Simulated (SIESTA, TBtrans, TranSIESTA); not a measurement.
# graphene, current along armchair, 3 cells wide; a Co atom over a ring: electron transport, part 5 of 5

Wanted: T(E) and the current-voltage curve of graphene, current along armchair, 3 cells wide; a Co atom over a ring. The current runs along the third cell vector; the first and last atoms are layers of the leads.

SIESTA 5.4.2, TranSIESTA 5.4.2 and TBtrans 5.4.2; PBE, numerical atomic orbitals (SZ), PseudoDojo norm-conserving files converted to PSML; Green functions with half-infinite leads (the session's first sound run).

So far. Step 16 (Transmission and current under bias, case bias …): The current is -1.49 μA for both spins, so I/V is 0.0480 G0. TBtrans prints each spin apart.

### Step 17. The open system under bias, case bias reversed, bias -0.6 V

This step: PBE, numerical atomic orbitals (SZ), PseudoDojo norm-conserving files converted to PSML; open system by non-equilibrium Green functions (TranSIESTA 5.4.2).

The bias moves on to -0.6 V from the last converged density.

Input file DEV.fdf:

```
SystemLabel DEV
NumberOfAtoms 97
NumberOfSpecies 2
%block ChemicalSpeciesLabel
  1 6 C
  2 27 Co
%endblock ChemicalSpeciesLabel
LatticeConstant 1.0 Ang
%block LatticeVectors
  7.380000 0.000000 0.000000
  0.000000 12.000000 0.000000
  0.000000 0.000000 34.086760
%endblock LatticeVectors
AtomicCoordinatesFormat Ang
%block AtomicCoordinatesAndAtomicSpecies
  0.000000 6.000000 0.355141 1
  2.460000 6.000000 0.355141 1
  4.920000 6.000000 0.355141 1
  0.000000 6.000000 1.775281 1
  2.460000 6.000000 1.775281 1
  4.920000 6.000000 1.775281 1
  1.230000 6.000000 2.485564 1
  3.690000 6.000000 2.485564 1
  6.150000 6.000000 2.485564 1
  1.230000 6.000000 3.905704 1
  3.690000 6.000000 3.905704 1
  6.150000 6.000000 3.905704 1
  0.000000 6.000000 4.615986 1
  2.460000 6.000000 4.615986 1
  4.920000 6.000000 4.615986 1
  0.000000 6.000000 6.036126 1
  2.460000 6.000000 6.036126 1
  4.920000 6.000000 6.036126 1
  1.230000 6.000000 6.746409 1
  3.690000 6.000000 6.746409 1
  6.150000 6.000000 6.746409 1
  1.230000 6.000000 8.166549 1
  3.690000 6.000000 8.166549 1
  6.150000 6.000000 8.166549 1
  0.000000 6.000000 8.876831 1
  2.460000 6.000000 8.876831 1
  4.920000 6.000000 8.876831 1
  0.000000 6.000000 10.296971 1
  2.460000 6.000000 10.296971 1
  4.920000 6.000000 10.296971 1
[... 61 atom lines left out ...]
  1.230000 6.000000 32.311479 1
  3.690000 6.000000 32.311479 1
  6.150000 6.000000 32.311479 1
  1.230000 6.000000 33.731618 1
  3.690000 6.000000 33.731618 1
  6.150000 6.000000 33.731618 1
%endblock AtomicCoordinatesAndAtomicSpecies
%block DM.InitSpin
  45 0.50
  46 2.00
  56 0.50
  58 0.50
  60 0.50
%endblock DM.InitSpin
XC.Functional GGA
XC.Authors PBE
PAO.BasisSize SZ
PAO.EnergyShift 0.01 Ry
PAO.SplitNorm 0.15
Mesh.Cutoff 300 Ry
ElectronicTemperature 300 K
Spin polarized
MaxSCFIterations 120
SCF.MustConverge true
SCF.DM.Tolerance 0.002
SCF.H.Tolerance 0.03 eV
TS.SCF.DM.Tolerance 0.0001
TS.SCF.H.Tolerance 3.675e-04 Ry
SCF.Mixer.Method Pulay
SCF.Mixer.Weight 0.05
SCF.Mixer.History 4
WriteMullikenPop 1
%block kgrid.MonkhorstPack
  10 0 0 0.0
  0 1 0 0.0
  0 0 2 0.0
%endblock kgrid.MonkhorstPack
%block TS.Elecs
  Left
  Right
%endblock TS.Elecs
%block TS.Elec.Left
  HS ELEC.TSHS
  DM-init bulk
  chemical-potential Left
  semi-inf-direction -A3
  electrode-position 1
  bulk true
  Eta 0.0001 eV
  Out-of-core true
  tbt.Out-of-core false
%endblock TS.Elec.Left
%block TS.Elec.Right
  HS ELEC.TSHS
  DM-init bulk
  chemical-potential Right
  semi-inf-direction +A3
  electrode-position end -1
  bulk true
  Eta 0.0001 eV
  Out-of-core true
  tbt.Out-of-core false
%endblock TS.Elec.Right
%block TS.ChemPots
  Left
  Right
%endblock TS.ChemPots
%block TS.ChemPot.Left
  mu V/2
  contour.eq
    begin
      C-Left
      T-Left
    end
%endblock TS.ChemPot.Left
%block TS.Contour.C-Left
  part circle
  from -120.0 eV + V/2 to -10 kT + V/2
  points 40
  method g-legendre
%endblock TS.Contour.C-Left
%block TS.Contour.T-Left
  part tail
  from prev to inf
  points 10
  method g-fermi
%endblock TS.Contour.T-Left
%block TS.ChemPot.Right
  mu -V/2
  contour.eq
    begin
      C-Right
      T-Right
    end
%endblock TS.ChemPot.Right
%block TS.Contour.C-Right
  part circle
  from -120.0 eV - V/2 to -10 kT - V/2
  points 40
  method g-legendre
%endblock TS.Contour.C-Right
%block TS.Contour.T-Right
  part tail
  from prev to inf
  points 10
  method g-fermi
%endblock TS.Contour.T-Right
TS.Elecs.Neglect.Principal true
TS.Contours.Eq.Pole 2.5 eV
%block TS.Contours.nEq
  neq
%endblock TS.Contours.nEq
%block TS.Contour.nEq.neq
  part line
  from -|V|/2 - 5 kT to |V|/2 + 5 kT
  delta 0.02 eV
  method mid-rule
%endblock TS.Contour.nEq.neq
SaveElectrostaticPotential true
DM.UseSaveDM true
SolutionMethod transiesta
TS.Voltage -0.6 eV
TS.SCF.dQ.Converge false
TS.Contours.nEq.Eta 0.005 eV
```

Launch:

```console
$ OMP_NUM_THREADS=1 mpirun -n 4 siesta DEV.fdf > reverse.scf-0.6.out
```

The program printed:

```text
[set-up: chosen lines alone; mixer, timer, moment and ruler lines and repeats of a warning are left out throughout]
                           *  WELCOME TO SIESTA  *
reinit: Reading from file DEV.fdf
reinit: System Label: DEV
Semicore shell(s) with  8 electrons included in the valence for Co
# WARNING: This information might be incomplete!
siesta: System type = slab
initatomlists: Number of atoms, orbitals, and projectors:     97   394   786
redata: Spin configuration                          = collinear
redata: Mesh Cutoff                                 =   300.0000 Ry
[...]
siesta:     Bulk bias =       0.000000
siesta:   Exch.-corr. =   -6202.086991
siesta:  Ion-electron =  -98761.251257
siesta:       Ion-ion =   30125.656850
siesta:       Ekinion =       0.000000
siesta: D3 dispersion =       0.000000
siesta:         Total =  -19726.935248
ts:         E-dN  =     -21.600746
ts:     Band Stru =   -3952.988037
ts:       Kinetic =    7041.164415
ts:      Ion-elec =  -98547.862628
ts:         Total =  -24410.657765
siesta:         Fermi =      -6.439061
[...]
WARNING: BASIS_ENTHALPY and BASIS_HARRIS_ENTHALPY files are deprecated. They will be removed in future releases.
[...]
dhscf: Vacuum level (max, mean) =    0.607200   -0.140230 eV
[...]
Job completed
Job completed
```

Run time: 1.9 min. Hardware: 4 MPI ranks of Intel Xeon Platinum 8488C (Sapphire Rapids), shared host; peak memory 1.4 GiB.

Electrostatic, mean over the points within 1.5 Å of the atoms' projections. Table of potential energy less that at 0 V, bias -0.6 V by z:

| z (Å) | potential energy less that at 0 V, bias -0.6 V (eV) |
| --- | --- |
| 0 | -0.300 |
| 1 | -0.295 |
| 2 | -0.289 |
| 3 | -0.283 |
| 4 | -0.277 |
| 5 | -0.272 |
| 6 | -0.269 |
| 7 | -0.268 |
| 8 | -0.270 |
| 9 | -0.246 |
| 10 | -0.199 |
| 11 | -0.164 |
| 12 | -0.124 |
| 13 | -0.0866 |
| 14 | -0.0330 |
| 15 | 0.0338 |
| 16 | 0.108 |
| 17 | 0.209 |
| 18 | 0.254 |
| 19 | 0.287 |
| 20 | 0.281 |
| 21 | 0.281 |
| 22 | 0.279 |
| 23 | 0.278 |
| 24 | 0.280 |
| 25 | 0.286 |
| 26 | 0.290 |
| 27 | 0.287 |
| 28 | 0.285 |
| 29 | 0.285 |
| 30 | 0.286 |
| 31 | 0.289 |
| 32 | 0.292 |
| 33 | 0.296 |

The open region is not held to a fixed charge; it ends 0.016 electron under neutrality, which is small.

### Step 18. Transmission and current under bias, case bias reversed, bias -0.6 V

This step: PBE, numerical atomic orbitals (SZ), PseudoDojo norm-conserving files converted to PSML; open system by non-equilibrium Green functions (TBtrans 5.4.2).

Input file TBT.fdf:

```
TS.Voltage -0.6 eV
%block TBT.k
  42 0 0 0.0
  0 1 0 0.0
  0 0 1 0.0
%endblock TBT.k
%block TBT.Contour.line
  from -1.515 eV to 1.515 eV
  delta 0.03 eV
  method mid-rule
%endblock TBT.Contour.line
TBT.T.Bulk true
TBT.DOS.Gf true
TBT.T.Eig 0
TBT.Elecs.Eta 0.0001 eV
%include DEV.fdf
```

Launch:

```console
$ OMP_NUM_THREADS=1 mpirun -n 4 tbtrans TBT.fdf > reverse.tbt-0.6.out
```

The program printed:

```text
[set-up: chosen lines alone; mixer, timer, moment and ruler lines and repeats of a warning are left out throughout]
                           *  WELCOME TO TBtrans  *
reinit: Reading from file TBT.fdf
reinit: System Label: DEV
tbt: Number of transport k-points = 22
tbt: Electronic temperature (reference)             =  300.0000 K
tbt: Voltage                                        =   -0.6000 Volts
tbt:           >> Electrodes <<
tbt: >> Left
tbt:   Chemical shift                               =   -0.300000 eV
tbt:   Electronic temperature                       =  300.000000 K
[...]
Left principal cell is perfect!
 Right principal cell is perfect!
Region (49): [A]-device
  [ 25 -- 73 ]
  [ 1 -- 24 ]
  [ 25 -- 39 ]
  [ 74 -- 97 ]
  [ 59 -- 73 ]
Region (4): [TRI] device region
tbt: [memory] sum of electrode and sparse: 2.402 MB
tbt: Estimated file size of DEV.TBT_UP.nc: 3.374 MB
[...]
Currents (ensure entire Fermi function window):
Left -> Right, V [V] / I [A]: -.600000     V / -.273137E-05 A
Left -> Right, V [V] / P [W]: -.600000     V / -.808793E-06 W
[...]
tbt: Estimated file size of DEV.TBT_DN.nc: 3.374 MB
[...]
Currents (ensure entire Fermi function window):
Left -> Right, V [V] / I [A]: -.600000     V / -.411511E-06 A
Left -> Right, V [V] / P [W]: -.600000     V / -.122062E-06 W
```

The job ended after 55 s (4 MPI ranks; peak memory 0.25 GiB).

Each spin; bias -0.6 V; set to 0 where a lead has no channel. Transmission against energy, zero at the mean Fermi level:

| energy (eV) | up | down |
| --- | --- | --- |
| -1.50 | 0.955 | 0.264 |
| -1.41 | 0.861 | 0.212 |
| -1.35 | 0.791 | 0.181 |
| -1.26 | 0.696 | 0.141 |
| -1.17 | 0.609 | 0.107 |
| -1.08 | 0.528 | 0.0813 |
| -1.02 | 0.481 | 0.0777 |
| -0.93 | 0.414 | 0.0521 |
| -0.84 | 0.351 | 0.0367 |
| -0.78 | 0.310 | 0.0312 |
| -0.69 | 0.253 | 0.0245 |
| -0.60 | 0.193 | 0.0202 |
| -0.54 | 0.166 | 0.0203 |
| -0.45 | 0.113 | 0.0154 |
| -0.36 | 0.0473 | 0.00682 |
| -0.27 | 0.0473 | 0.00758 |
| -0.21 | 0.0475 | 0.00818 |
| -0.12 | 0.138 | 0.0218 |
| -0.03 | 0.223 | 0.0305 |
| 0.00 | 0.217 | 0.0312 |
| 0.03 | 0.207 | 0.0307 |
| 0.12 | 0.128 | 0.0208 |
| 0.21 | 0.0474 | 0.00777 |
| 0.27 | 0.0472 | 0.00580 |
| 0.36 | 0.0474 | 0.00459 |
| 0.45 | 0.128 | 0.0161 |
| 0.54 | 0.202 | 0.0342 |
| 0.60 | 0.226 | 0.0529 |
| 0.69 | 0.311 | 0.142 |
| 0.78 | 0.390 | 0.278 |
| 0.84 | 0.439 | 0.359 |
| 0.93 | 0.522 | 0.482 |
| 1.02 | 0.597 | 0.574 |
| 1.08 | 0.636 | 0.616 |
| 1.17 | 0.724 | 0.705 |
| 1.26 | 0.788 | 0.776 |
| 1.35 | 0.899 | 0.888 |
| 1.41 | 0.967 | 0.954 |
| 1.50 | 1.04 | 1.03 |

The current is -3.14 μA for both spins, so I/V is 0.0676 G0. TBtrans prints each spin apart.

### Step 19. Side by side

The series side by side:

| bias (V) | current (A, both spins) |
| --- | --- |
| -0.6 | -3.14e-6 |
| -0.4 | -1.49e-6 |
| -0.2 | -4.31e-7 |
| 0.2 | 4.31e-7 |
| 0.4 | 1.49e-6 |
| 0.6 | 3.16e-6 |
| 0.8 | 5.30e-6 |
| 1 | 7.85e-6 |

The runs together, line up. The transmission, up by energy, zero at the mean Fermi level:

| energy (eV) | -0.6 | -0.4 | 0.2 | 0.4 | 0.8 | 1 |
| --- | --- | --- | --- | --- | --- | --- |
| -1.410 | 0.861 | 0.883 | 0.792 | 0.850 | 0.844 | 0.762 |
| -1.200 | 0.640 | 0.654 | 0.589 | 0.630 | 0.624 | 0.549 |
| -0.990 | 0.453 | 0.473 | 0.440 | 0.459 | 0.434 | 0.386 |
| -0.810 | 0.326 | 0.354 | 0.343 | 0.345 | 0.289 | 0.221 |
| -0.600 | 0.193 | 0.237 | 0.250 | 0.234 | 0.131 | 0.0475 |
| -0.390 | 0.0473 | 0.119 | 0.161 | 0.119 | 0.0472 | 0.0626 |
| -0.210 | 0.0475 | 0.0471 | 0.0562 | 0.0471 | 0.135 | 0.208 |
| -0.030 | 0.223 | 0.140 | 0.0474 | 0.140 | 0.277 | 0.308 |
| 0.000 | 0.217 | 0.138 | 0.0472 | 0.138 | 0.274 | 0.312 |
| 0.210 | 0.0474 | 0.0475 | 0.0602 | 0.0475 | 0.129 | 0.199 |
| 0.390 | 0.0475 | 0.135 | 0.222 | 0.135 | 0.0472 | 0.0620 |
| 0.600 | 0.226 | 0.314 | 0.399 | 0.313 | 0.137 | 0.0479 |
| 0.810 | 0.403 | 0.486 | 0.555 | 0.484 | 0.313 | 0.226 |
| 0.990 | 0.547 | 0.634 | 0.736 | 0.631 | 0.466 | 0.392 |
| 1.200 | 0.764 | 0.861 | 0.917 | 0.841 | 0.644 | 0.542 |
| 1.410 | 0.967 | 1.05 | 1.14 | 1.02 | 0.840 | 0.747 |

### Step 20. Current against voltage, case bias reversed

This step: PBE, numerical atomic orbitals (SZ), PseudoDojo norm-conserving files converted to PSML; open system by non-equilibrium Green functions (SIESTA post-processed).

The current through one cell, both spins by bias:

| bias (V) | self-consistent (μA) | from the zero-bias transmission (μA) |
| --- | --- | --- |
| 0.000 | 0 | 0 |
| -0.200 | -0.431 | -0.453 |
| -0.400 | -1.49 | -1.28 |
| -0.600 | -3.14 | -2.66 |

### Step 21. Results

```
T at -0.18 eV, first run : 0.0561
T at +0.18 eV, first run : 0.0711
```

What this shows: With the leads at their Dirac point the junction is judged by T inside the bands: 39 % of the channels pass at -0.18 eV and 50 % of the channels pass at +0.18 eV. Counting only energies where both leads have channels, the current is 3.15 μA at 0.6 V, 5.30 μA at 0.8 V and 7.85 μA at 1 V. The geometry stands as built, unrelaxed; at zero bias the first case bears forces up to 2.2 eV/Å on atoms away from the electrode layers. The transverse mesh and the energy step were not refined, so the conductance is not shown to be converged. TranSIESTA warns that the electrodes have fewer than the 20 k-points along the current that it recommends. Of the session's 24 records, 6 are not shown: repeated electrode runs and relaxations, cycles of the same form as earlier ones, some side tests of settings, or summaries that rest on unsound runs.

[Logs are printed without paths, hosts, clocks, repeated set-up lines and the standing remarks that a program may print on its own settings, such as how far it seeks lower states.]

[Hosts, paths, dates, database ids (printed as entryN), source tags and the programs' standing remarks are cut or masked in the printed files.]

[The hand estimate by Mott's formula is printed only where it lies within 25 % of the full integral.]
